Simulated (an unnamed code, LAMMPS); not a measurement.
# Glassy Ca3Al2Si3O12 (120 atoms): cost and accuracy of settings, part 3 of 4

One fixed geometry of glassy Ca3Al2Si3O12 (120 atoms) is solved on a ladder of settings. A setting counts as converged where the r.m.s. difference of forces stays under 1 % of the r.m.s. force.

unnamed code; Kohn-Sham DFT, PBE, PAW (set soft_2), plane waves.

The cell: 12 Al, 18 Ca, 72 O and 18 Si. The quench rate of 10 K/ps is many orders above laboratory rates. The starting topology of bonds comes from the classical model. Only the Γ point is sampled in the main run, in a cell whose shortest periodic width is 12 Å.

So far. Step 6 (Dispersion D3(BJ)+ATM): Forces differ from the reference by 6.7 meV/Å r.m.s., 0.44 % of their size; the pressure by -2.0 GPa. Step 7 (Cutoff 500 eV): Forces differ from the reference by 0.49 meV/Å r.m.s., 0.033 % of their size, well within a tolerance of 1 %; the energy by -3.0 meV/atom.

### 8. Functional revPBE

This functional strengthens the gradient correction of exchange, which tends to weaken binding against PBE.

This step: Kohn-Sham DFT, revPBE, PAW (set soft_2), plane waves (unnamed code).

The input, input.yaml:

```yaml
crystal:
  lattice:
    - [11.66705, 0.0, 0.0]
    - [0.0, 11.66705, 0.0]
    - [0.0, 0.0, 11.66705]
  atoms:
    [... the 120 atom lines of step 3 ...]
kpoints:
  mp_grid: { grid: [1, 1, 1] }
hamiltonian:
  xc: revpbe
scf:
  occupations: { method: fixed }
output:
  forces: true
  stress: true
  populations: intrinsic
  dos:
    method: { smearing: { sigma: 0.15 } }
    de: 0.1
    projected: { site_lists: { Al: [Al], Ca: [Ca], O: [O], Si: [Si] } }
  eigenvalues: true
```

Started as:

```sh
> dft run input.yaml --threads 4 --pin off --max-ram 8192MiB --backend cpu --events-out ev --progress --plain --runs-dir out
```

Numbers of over 12 decimals in the logs are rounded to 6 here.

The log of the run:

```text
[...]
Crystal: 120 atoms, lattice volume = 1588.119 Å³
Basis set: ecut = 420 eV, 31103 PW (Γ), exchange–correlation on 160×160×160 points (8 copies of the dense FFT grid, shifted against one another)
Bands: 480, of which v1, the nominal top of the filled ones, is band 360 counted from 1 (359 counted from 0)
Symmetry: 1 space group operations
[...]
k-points: 1
[...]
SCF iter   1: F=—  HF=-91822.562915 eV  |F-HF|=—  |Δ(HF+E_count)|=         —  Δρ=3.87e-3  dr2=2.78e-1  ethr=1.77e-3  ⟨swp⟩=6.0  Hψ=1898  notcnv=0  defer=118
[...]
SCF iter   8: F=—  HF=-91822.553956 eV  |F-HF|=—  |Δ(HF+E_count)|=   4.79e-6  Δρ=7.52e-6  dr2=7.88e-7  ethr=6.19e-10  ⟨swp⟩=2.0  Hψ=637  notcnv=0  defer=118
SCF iter   9: F=-91822.553958 eV  HF=-91822.553958 eV  |F-HF|=1.15e-7  |Δ(HF+E_count)|=   1.24e-6  Δρ=2.30e-6  dr2=8.60e-8  ethr=1.39e-11  ⟨swp⟩=16.0  Hψ=3585  notcnv=0
SCF 1 converged in 9 iterations: F = -91822.553958 eV  dr2 = 8.60e-8
[...]
SCF converged after 9 iterations
Free energy (F): -91822.553958 eV
[...]
Internal energy: -91822.553958 eV  (E = F + TS)
E sigma→0 (E₀):  -91822.553958 eV
Fermi energy:    5.677880 eV
[...]
Σ components = -91822.553958   (vs F -91822.553958, Δ=0.00e0)
--- Forces (eV/Å), atoms counted from 1 ---
  atom   1  Al    -0.84643666    -1.14795179    -0.78571979
  atom   2  Al    -0.53183315    -1.99019901     0.68264919
  atom   3  Al    -1.32691397     0.52354935    -0.91624257
  atom   4  Al    -1.64862365     0.67173081    -2.19682876
[...]
atom 120  Si    -1.99707055    -3.09969346    -1.77516246
  max |Σ_I F_I| component: 2.00e-4 eV/Å
--- Stress (GPa, compression-positive) ---
        9.805429      -1.625338       0.908541
       -1.625334       8.336310      -0.394592
        0.908539      -0.394585       7.310603
  P = ⅓ Tr σ = 8.4841 GPa (84.841 kbar)
--- Band table (eV) ---
[...]
--- intrinsic populations: 120 sites ---
  site symbol       q [e]
     0     Al      1.7456
     1     Al      1.6953
     2     Al      1.7911
[...]
119     Si      2.3579
  spilling = 0.000000 (of n_electrons = 720.000000)
```

It took 28 s on 4 threads of Arm Neoverse V2, shared host; peak memory 2.3 GiB; 1.8 min of CPU time.

Forces differ from the reference by 45 meV/Å r.m.s., 2.9 % of their size; the pressure by +2.7 GPa and the gap by +0.17 eV.

### 9. Functional r2SCAN (500 eV)

The meta-GGA r2SCAN uses the kinetic energy density as well as the density and its gradient. Besides, the cutoff goes from 420 to 500 eV.

This step: Kohn-Sham DFT, r2SCAN, PAW (set soft_2), plane waves (unnamed code).

input.yaml, the sections that differ from step 8:

```yaml
hamiltonian:
  xc: r2scan
output:
  forces: true
  stress: true
  populations: true
  dos:
    method: { smearing: { sigma: 0.1 } }
    de: 0.1
    projected: { site_lists: { Al: [Al], Ca: [Ca], O: [O], Si: [Si] } }
  eigenvalues: true
# crystal, kpoints, scf: as in step 8
```

The log of the run:

```text
[...]
Crystal: 120 atoms, lattice volume = 1588.119 Å³
Basis set: ecut = 500 eV, 40339 PW (Γ), exchange–correlation on 360×360×360 points (64 copies of the dense FFT grid, shifted against one another)
Bands: 480, of which v1, the nominal top of the filled ones, is band 360 counted from 1 (359 counted from 0)
Symmetry: 1 space group operations
[...]
k-points: 1
[...]
SCF iter   1: F=—  HF=-91894.334445 eV  |F-HF|=—  |Δ(HF+E_count)|=         —  Δρ=8.26e-3  dr2=1.20e0  dr2_τ=8.32e0  ethr=1.77e-3  ⟨swp⟩=6.0  Hψ=1847  notcnv=0  defer=118
[...]
SCF iter   8: F=—  HF=-91897.922277 eV  |F-HF|=—  |Δ(HF+E_count)|=   8.23e-7  Δρ=5.48e-6  dr2=6.00e-7  dr2_τ=4.42e-8  ethr=7.36e-10  ⟨swp⟩=2.0  Hψ=614  notcnv=0  defer=118
SCF iter   9: F=-91897.922277 eV  HF=-91897.922277 eV  |F-HF|=2.35e-8  |Δ(HF+E_count)|=   1.67e-7  Δρ=2.62e-6  dr2=9.63e-8  dr2_τ=1.22e-8  ethr=1.39e-11  ⟨swp⟩=19.0  Hψ=3465  notcnv=0
SCF 1 converged in 9 iterations: F = -91897.922277 eV  dr2 = 9.63e-8
[...]
SCF converged after 9 iterations
Free energy (F): -91897.922277 eV
[...]
Internal energy: -91897.922277 eV  (E = F + TS)
E sigma→0 (E₀):  -91897.922277 eV
Fermi energy:    5.176116 eV
[...]
Σ components = -91897.922277   (vs F -91897.922277, Δ=0.00e0)
--- Forces (eV/Å), atoms counted from 1 ---
  atom   1  Al    -0.73245788    -1.20924897    -0.82536499
  atom   2  Al    -0.55498065    -2.07162628     0.80154719
  atom   3  Al    -1.29209806     0.57617797    -0.91713871
  atom   4  Al    -1.74361144     0.72391428    -2.21676723
[...]
atom 120  Si    -1.96357050    -3.18702105    -1.66079049
  max |Σ_I F_I| component: 2.06e-4 eV/Å
--- Stress (GPa, compression-positive) ---
        2.985066      -1.704219       0.949214
       -1.704224       1.379997      -0.414278
        0.949228      -0.414282       0.380603
  P = ⅓ Tr σ = 1.5819 GPa (15.819 kbar)
--- Band table (eV) ---
[...]
--- Löwdin populations: 120 sites ---
  site symbol       q [e]
     0     Al      1.6973
     1     Al      1.6516
     2     Al      1.7372
[...]
119     Si      2.2818
  spilling = 0.012952 (of n_electrons = 720.000000)
```

Wall time 64 s (4 threads); peak memory 4.8 GiB.

Forces differ from the reference by 151 meV/Å r.m.s., 10.0 % of their size; the pressure by -4.2 GPa and the gap by +0.49 eV. It took 64 s and 9 cycles; the reference's time can't be set against it, since the two runs asked for unlike analyses.

### 10. K-mesh 2×2×2

A denser mesh tests the sampling of the Brillouin zone.

This step: Kohn-Sham DFT, PBE, PAW (set soft_2), plane waves (unnamed code).

Changes to input.yaml since step 9:

```diff
@@ -8,5 +8,5 @@
 kpoints:
-  mp_grid: { grid: [1, 1, 1] }
+  mp_grid: { grid: [2, 2, 2] }
 hamiltonian:
-  xc: r2scan
+  xc: pbe
 scf:
```

The log of the run:

```text
[...]
Crystal: 120 atoms, lattice volume = 1588.119 Å³
Basis set: ecut = 420 eV, 31103 PW (Γ), exchange–correlation on 160×160×160 points (8 copies of the dense FFT grid, shifted against one another)
Bands: 480, of which v1, the nominal top of the filled ones, is band 360 counted from 1 (359 counted from 0)
Symmetry: 1 space group operations
[...]
k-points: 8
[...]
SCF iter   1: F=—  HF=-91612.504226 eV  |F-HF|=—  |Δ(HF+E_count)|=         —  Δρ=2.02e-3  dr2=8.66e-2  ethr=1.77e-3  ⟨swp⟩=6.0  Hψ=14827  notcnv=0  defer=944
[...]
SCF iter   8: F=—  HF=-91612.514733 eV  |F-HF|=—  |Δ(HF+E_count)|=   1.82e-6  Δρ=7.60e-6  dr2=7.87e-7  ethr=2.45e-10  ⟨swp⟩=2.0  Hψ=5213  notcnv=0  defer=935
SCF iter   9: F=-91612.514733 eV  HF=-91612.514733 eV  |F-HF|=3.37e-8  |Δ(HF+E_count)|=   2.78e-8  Δρ=1.81e-6  dr2=5.29e-8  ethr=1.39e-11  ⟨swp⟩=16.9  Hψ=28240  notcnv=0
SCF 1 converged in 9 iterations: F = -91612.514733 eV  dr2 = 5.29e-8
[...]
SCF converged after 9 iterations
Free energy (F): -91612.514733 eV
[...]
Internal energy: -91612.514733 eV  (E = F + TS)
E sigma→0 (E₀):  -91612.514733 eV
Fermi energy:    5.527427 eV
[...]
Σ components = -91612.514733   (vs F -91612.514733, Δ=0.00e0)
--- Forces (eV/Å), atoms counted from 1 ---
  atom   1  Al    -0.80357517    -1.14591312    -0.78849272
  atom   2  Al    -0.52584799    -1.97378411     0.70124613
  atom   3  Al    -1.31210364     0.52206418    -0.90002362
  atom   4  Al    -1.64213411     0.65916647    -2.16266984
[...]
atom 120  Si    -1.96150485    -3.07994077    -1.73055901
  max |Σ_I F_I| component: 2.50e-4 eV/Å
--- Stress (GPa, compression-positive) ---
        7.156445      -1.621754       0.920934
       -1.621750       5.674518      -0.391151
        0.920933      -0.391145       4.655119
  P = ⅓ Tr σ = 5.8287 GPa (58.287 kbar)
--- Band table (eV; the first three rows and the last of 8) ---
[...]
--- Löwdin populations: 120 sites ---
  site symbol       q [e]
     0     Al      1.7523
     1     Al      1.7045
     2     Al      1.7981
[...]
119     Si      2.3502
  spilling = 0.013281 (of n_electrons = 720.000000)
```

Run time: 4.8 min. Hardware: 4 threads; peak memory 5.9 GiB; 19 min of CPU time.

The program notes that it cut back its work space to fit the memory limit.

Forces differ from the reference by 2.4 meV/Å r.m.s., 0.16 % of their size, well within a tolerance of 1 %; the energy by -0.39 meV/atom. It took 4.8 min and 9 cycles; the reference's time can't be set against it, since the two runs asked for unlike analyses.

### 11. Cutoff 600 eV

The basis is enlarged, to see how much basis error the reference still holds. It goes from 420 to 600 eV.

input.yaml, the sections that differ from step 10:

```yaml
kpoints:
  mp_grid: { grid: [1, 1, 1] }
output:
  forces: true
  stress: true
  populations: intrinsic
  dos:
    method: { smearing: { sigma: 0.1 } }
    de: 0.1
    projected: { site_lists: { Al: [Al], Ca: [Ca], O: [O], Si: [Si] } }
  eigenvalues: true
basis:
  ecutwfc: "600 eV"
# crystal, hamiltonian, scf: as in step 10
```

The log of the run:

```text
[...]
Crystal: 120 atoms, lattice volume = 1588.119 Å³
Basis set: ecut = 600 eV, 52923 PW (Γ), exchange–correlation on 192×192×192 points (8 copies of the dense FFT grid, shifted against one another)
Bands: 480, of which v1, the nominal top of the filled ones, is band 360 counted from 1 (359 counted from 0)
Symmetry: 1 space group operations
[...]
k-points: 1
[...]
SCF iter   1: F=—  HF=-91612.871558 eV  |F-HF|=—  |Δ(HF+E_count)|=         —  Δρ=2.13e-3  dr2=8.79e-2  ethr=1.77e-3  ⟨swp⟩=7.0  Hψ=2010  notcnv=0  defer=117
[...]
SCF iter   8: F=—  HF=-91612.871341 eV  |F-HF|=—  |Δ(HF+E_count)|=   7.00e-7  Δρ=4.25e-6  dr2=2.84e-7  ethr=2.45e-10  ⟨swp⟩=2.0  Hψ=651  notcnv=0  defer=117
SCF iter   9: F=-91612.871341 eV  HF=-91612.871341 eV  |F-HF|=2.63e-8  |Δ(HF+E_count)|=   1.98e-7  Δρ=1.34e-6  dr2=3.33e-8  ethr=1.39e-11  ⟨swp⟩=19.0  Hψ=3497  notcnv=0
SCF 1 converged in 9 iterations: F = -91612.871341 eV  dr2 = 3.33e-8
[...]
SCF converged after 9 iterations
Free energy (F): -91612.871341 eV
[...]
Internal energy: -91612.871341 eV  (E = F + TS)
E sigma→0 (E₀):  -91612.871341 eV
Fermi energy:    5.528152 eV
[...]
Σ components = -91612.871341   (vs F -91612.871341, Δ=0.00e0)
--- Forces (eV/Å), atoms counted from 1 ---
  atom   1  Al    -0.80282079    -1.14601640    -0.78793968
  atom   2  Al    -0.52559293    -1.97560802     0.70143403
  atom   3  Al    -1.31220788     0.52322899    -0.90207064
  atom   4  Al    -1.64694313     0.66317841    -2.16648073
[...]
atom 120  Si    -1.96369973    -3.08255333    -1.72784494
  max |Σ_I F_I| component: 9.40e-5 eV/Å
--- Stress (GPa, compression-positive) ---
        7.155872      -1.620443       0.923504
       -1.620439       5.680921      -0.391707
        0.923503      -0.391701       4.655633
  P = ⅓ Tr σ = 5.8308 GPa (58.308 kbar)
--- Band table (eV) ---
[...]
--- intrinsic populations: 120 sites ---
  site symbol       q [e]
     0     Al      1.7643
     1     Al      1.7157
     2     Al      1.8091
[...]
119     Si      2.3708
  spilling = 0.000000 (of n_electrons = 720.000000)
```

Run time: 44 s. Hardware: 4 threads; peak memory 3.6 GiB.

Forces differ from the reference by 0.44 meV/Å r.m.s., 0.029 % of their size, well within a tolerance of 1 %; the energy by -3.4 meV/atom. It took 44 s and 9 cycles; the reference's time can't be set against it, since the two runs asked for unlike analyses.

### 12. All settings compared

Differences are against the plane-wave reference (Kohn-Sham DFT, PBE, PAW (set soft_2), plane waves), whose r.m.s. force component is 1.51 eV/Å. Energies are set beside the reference only for runs with its functional, potentials and electron count. The program adds a Pulay correction for the finite basis to its stress, so pressure follows the cutoff otherwise than in a code without one. Times are for 4 threads of Arm Neoverse V2, shared host. The reference's time includes grids, which some other runs skip.

| run | Δ force, r.m.s. (meV/Å) | share of r.m.s. force (%) | Δ energy (meV/atom) | Δ pressure (GPa) | Δ gap (eV) | cycles | time | host memory (GiB) |
| --- | --- | --- | --- | --- | --- | --- | --- | --- |
| reference | - | - | - | - | - | 9 | 29 s | 2.3 |
| charge -1 (smearing 0.025 eV, spin polarised) | 68.3 | 4.51 | - | - | - | 18 | 77 s | 3.9 |
| support functions low | 0.769 | 0.0508 | -4.4 | 0.0038 | -1.0e-4 | 13 | 2.8 min | 4.5 |
| dispersion D3(BJ)+ATM | 6.66 | 0.439 | - | -2.03 | 0 | 9 | 28 s | 2.3 |
| cutoff 500 eV | 0.494 | 0.0326 | -2.95 | 0.0097 | 7.0e-4 | 9 | 36 s | 2.9 |
| functional revPBE | 44.7 | 2.95 | - | 2.66 | 0.169 | 9 | 28 s | 2.3 |
| functional r2SCAN (500 eV) | 151 | 9.98 | - | -4.25 | 0.495 | 9 | 64 s | 4.8 |
| k-mesh 2×2×2 | 2.36 | 0.156 | -0.393 | 0.0011 | 3.0e-4 | 9 | 4.8 min | 5.9 |
| cutoff 600 eV | 0.439 | 0.029 | -3.36 | 0.0033 | 6.0e-4 | 9 | 44 s | 3.6 |

### 13. The reference in detail

With the settings judged, the reference run is read for its physics.

Neighbours are counted within 3.08 Å (O-Ca), 2.12 Å (O-Si), 2.33 Å (O-Al).

Length of the force by element and coordination:

| element | coordination | atoms | mean length of the force (eV/Å) | spread | least | most |
| --- | --- | --- | --- | --- | --- | --- |
| Al | all | 12 | 2.16 | 0.959 | 0.678 | 3.66 |
| Al | 4 | 10 | 2.14 | 1.02 | 0.678 | 3.66 |
| Al | 5 | 2 | 2.24 | 0.562 | 1.68 | 2.80 |
| Ca | all | 18 | 1.09 | 0.481 | 0.301 | 1.99 |
| Ca | 5 | 3 | 1.20 | 0.570 | 0.705 | 1.99 |
| Ca | 6 | 10 | 1.19 | 0.423 | 0.576 | 1.93 |
| Ca | 7 | 3 | 0.953 | 0.485 | 0.301 | 1.46 |
| Ca | 8 | 2 | 0.598 | 0.0888 | 0.509 | 0.687 |
| O | all | 72 | 2.32 | 1.31 | 0.225 | 8.46 |
| O | 2 | 8 | 1.16 | 0.535 | 0.669 | 2.07 |
| O | 3 | 38 | 2.32 | 1.09 | 0.448 | 5.69 |
| O | 4 | 26 | 2.68 | 1.54 | 0.225 | 8.46 |
| Si | all | 18 | 3.12 | 1.61 | 0.592 | 8.28 |

Löwdin charges by element and coordination (they lack the spilled electrons, 0.080 e an atom on average):

| element | coordination | atoms | mean charge (e) | spread | least | most |
| --- | --- | --- | --- | --- | --- | --- |
| Al | all | 12 | 1.26 | 0.0318 | 1.20 | 1.32 |
| Al | 4 | 10 | 1.27 | 0.024 | 1.24 | 1.32 |
| Al | 5 | 2 | 1.21 | 0.0043 | 1.20 | 1.21 |
| Ca | all | 18 | 1.77 | 0.0195 | 1.73 | 1.81 |
| Ca | 5 | 3 | 1.77 | 0.0196 | 1.75 | 1.80 |
| Ca | 6 | 10 | 1.77 | 0.0214 | 1.73 | 1.81 |
| Ca | 7 | 3 | 1.78 | 0.0034 | 1.77 | 1.78 |
| Ca | 8 | 2 | 1.78 | 0.0165 | 1.77 | 1.80 |
| O | all | 72 | -0.934 | 0.0747 | -1.11 | -0.823 |
| O | 2 | 8 | -0.868 | 0.0444 | -0.978 | -0.823 |
| O | 3 | 38 | -0.918 | 0.0678 | -1.11 | -0.824 |
| O | 4 | 26 | -0.977 | 0.0676 | -1.06 | -0.883 |
| Si | all | 18 | 1.66 | 0.036 | 1.59 | 1.73 |

States in the cell by windows of 1 eV, zero at the Fermi level; the larger projections on atomic orbitals stand beside the total:

| from (eV) | to (eV) | total | O p |
| --- | --- | --- | --- |
| -14 | -10 | 0.0 | 0.0 |
| -10 | -9 | 0.2 | 0.2 |
| -9 | -8 | 12.8 | 8.8 |
| -8 | -7 | 15.3 | 10.9 |
| -7 | -6 | 25.9 | 19.4 |
| -6 | -5 | 43.3 | 33.9 |
| -5 | -4 | 60.0 | 48.9 |
| -4 | -3 | 83.4 | 74.0 |
| -3 | -2 | 85.4 | 79.5 |
| -2 | -1 | 78.8 | 75.0 |
| -1 | 0 | 26.3 | 25.2 |
| 0 | 1 | 0.7 | 0.7 |
| 1 | 2 | 0.0 | 0.0 |
| 2 | 3 | 0.6 | 0.0 |
| 3 | 4 | 9.1 | 0.4 |
| 4 | 5 | 35.0 | 1.6 |

With fixed occupations the program's Fermi level is the highest filled level; weight inside the gap is the broadening of levels at its edges.

Between -26 and -14 eV lie 252 more states.

The stored curve holds about 684 of the 720 electrons; the rest, give or take the few that broadening carries across the Fermi level, lie in deeper levels below its range.

The levels nearest the highest filled one (over half full), pooled over k-points and spins:

| level less the highest filled one (eV) | occupation |
| --- | --- |
| -0.637 | 2 |
| -0.594 | 2 |
| -0.504 | 2 |
| -0.340 | 2 |
| -0.223 | 2 |
| 0 | 2 |
| 3.10 | 0 |
| 3.70 | 0 |
| 3.89 | 0 |
| 3.94 | 0 |
| 3.95 | 0 |
| 4.16 | 0 |

Valence density in the ac plane at fractional y = 0.311, with atoms of Al and Ca and O and Si within 0.2 Å of it. It is the smooth field of the valence electrons, not physical close to the nuclei.

Ten steps, logarithmic in the rise over the least value, from '0' (0.0 e/Å³) to '9' (6.3 e/Å³), each cell a mean:
```
112344311111100000124666421134442
111121111233210000136898631123332
111100001344310000136898531111111
344310001233210011124565321100012
688631011222111122211222222211113
799741001121112222111112233332124
677531001233212221113444323332113
333210013677531111136887532332111
111100025899741100147998644554311
111000025899742111236886435787531
110000002465433432223443225798631
000000000111245654211121113576421
000000100001235553211121001233211
110112332101123332234321000000111
211135765212332212356542111111112
211248997423453212356642234432222
211247886322443111245443468875321
222224543211121000122333579986311
343211111111100000124554467864312
454321112333210000257875333332123
344322123455420001369996311000012
223333223455320001257874210000011
123455422233210000123432100012221
123455421111000000012332110124432
```
Columns run along a (11.7 Å), rows up along c (11.7 Å). Atoms in or near the plane, at fractional coordinates: Al at (0.61, 0.50), Al at (0.96, 0.25), Ca at (0.32, 0.62), O at (0.20, 0.33), O at (0.64, 0.14), O at (0.67, 0.91), O at (0.66, 0.64), O at (0.82, 0.27), Si at (0.79, 0.69).

Electrostatic potential energy in the ac plane at fractional y = 0.311, with atoms of Al and Ca and O and Si within 0.2 Å of it. With pseudopotentials it is smooth inside the atoms' cores, unlike the true potential.

Ten even steps from '0' (-35 eV) to '9' (11 eV), each cell a mean:
```
999999998888889999998767999999999
899999998766788999997101799999988
999999998766788899997202899999988
999999999888888888899878999999999
733799999998999888889999998999999
400599999999999988889998765789999
855899998877889999999987300168999
999999987422578999997324100048999
999999874000168999994001421368999
889999885100278999886226877424899
999999987645789998655568998301699
999999999888998787567657999856899
999999999999998888566568999999999
999999999999999999866789999999999
999998669998778899987899999999999
899993005987656899986799999999877
579995127997667899999877773257655
568999999998888999999853530016577
578999999999999999999865664367566
789998899999999999994247899999766
999876678988999999971017999999999
999865568988999999995359999999999
999876678999999999998889999999999
999978889999999999988889999999999
```
Columns run along a (11.7 Å; values clipped at the 3rd and 97th percentile), rows up along c (11.7 Å). Atoms in or near the plane, at fractional coordinates: Al at (0.61, 0.50), Al at (0.96, 0.25), Ca at (0.32, 0.62), O at (0.20, 0.33), O at (0.64, 0.14), O at (0.67, 0.91), O at (0.66, 0.64), O at (0.82, 0.27), Si at (0.79, 0.69).

Mean Löwdin charges: Al +1.26, Ca +1.77, O -0.93, Si +1.66 e (they miss 1.3 % of the electrons, so they add up to more than the cell's charge).

(Continued in part 4 of 4.)

[Logs are printed without paths, hosts, clocks, repeated set-up lines and the standing remarks that a program may print on its own settings, such as how far it seeks lower states.]

[Hosts, paths, dates, database ids (printed as entryN), source tags and the programs' standing remarks are cut or masked in the printed files.]
